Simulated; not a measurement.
# SnCl2 monolayer (1T), mode at q = (0.333, 0.333, 0) of 70.0i cm⁻¹, pattern of space group no. 147: energy from the parent against largest atomic shift, fitted and tested on a withheld row

System: SnCl2 monolayer (1T), mode at q = (0.333, 0.333, 0) of 70.0i cm⁻¹, pattern of space group no. 147, 3 Sn and 6 Cl in the cell. Cell as run: a = 7.442, b = 7.442, c = 29.200 Å, angles 90.0, 90.0, 60.0°, 9 atoms. From the study “What SnCl2 monolayer (1T) distorts into”.

Method: DFT PBE, scalar-relativistic, plane waves, PAW. Settings shared by all rows: cutoff 420 eV. Each path keeps the symmetry of its pattern, so a lower phase may lie along a pattern not tried. In a sheet or slab the interpolated bending branch near Γ is rough, since the rotational sum rule isn't imposed. Spin-orbit coupling is left out, which can matter for the heavy elements here. The starting cell was built on a prototype and not taken from a measurement.

The table, with one value held back:

| largest atomic shift (Å) | energy from the parent (meV/atom) |
| --- | --- |
| 0 | 0.00 |
| 0.04 | -0.34 |
| 0.08 | -1.32 |
| 0.14 | -3.75 |
| 0.22 | ? |
| 0.32 | -11.32 |
| 0.45 | -5.28 |
| 0.6 | 31.85 |

**Question.** What energy from the parent should the row at largest atomic shift = 0.22 Å hold? Fit a suitable law to the other rows.

**Law.** Measured from the parent, where it is zero, the energy is expanded in even powers of the amplitude, as for a mode whose two signs are alike. In symbols, E = c2 u² + c4 u⁴ + c6 u⁶, with energy from the parent in meV/atom.

**Fit.** Least squares on 6 rows gives c2 = -207.446, c4 = 991.125 and c6 = -469.836.

| largest atomic shift (Å) | computed | fit | computed − fit |
| --- | --- | --- | --- |
| 0.04 | -0.34 | -0.329 | -0.011 |
| 0.08 | -1.32 | -1.287 | -0.033 |
| 0.14 | -3.75 | -3.689 | -0.061 |
| 0.32 | -11.32 | -11.354 | 0.034 |
| 0.45 | -5.28 | -5.267 | -0.013 |
| 0.6 | 31.85 | 31.849 | 0.001 |

The quadratic term is negative, so the parent is unstable along this mode; the fit's minimum lies at u = 0.337 Å, 11.5 meV/atom down.

**Prediction.** At largest atomic shift = 0.22 Å the law predicts -7.772 meV/atom. The computed value is -7.84 meV/atom, 0.068 below the prediction (0.9 % of it). The row lies between fitted rows, so this is an interpolation. The miss is 2.1 times the rms residual of the fit, 0.032.

Measured cost of this study's runs, whether or not they are used above (PBE, SnCl2, cutoff 420 eV), all on 8 threads of Arm Neoverse V2, shared host:

| run | atoms | k-mesh | q-mesh | runs | wall time |
| --- | --- | --- | --- | --- | --- |
| SCF | 3 | 6×6×1 | – | 1 | 0.69 s |
| cell relaxation | 3 | 6×6×1 | – | 1 | 4.7 s |
| cell relaxation | 3 | 9×9×1 | – | 2 | 3.5 to 4.4 s each |
| SCF | 3 | 9×9×1 | – | 1 | 2.5 s |
| DFPT phonons and Raman tensors | 3 | 9×9×1 | – | 1 | 2.2 min |
| DFPT phonons | 3 | 9×9×1 | 3×3×1 | 1 | 95 s |
| SCF | 9 | 6×6×1 | – | 8 | 3.2 to 5.8 s each |

[Hosts, paths, dates, database ids (printed as entryN), source tags and the programs' standing remarks are cut or masked in the printed files.]
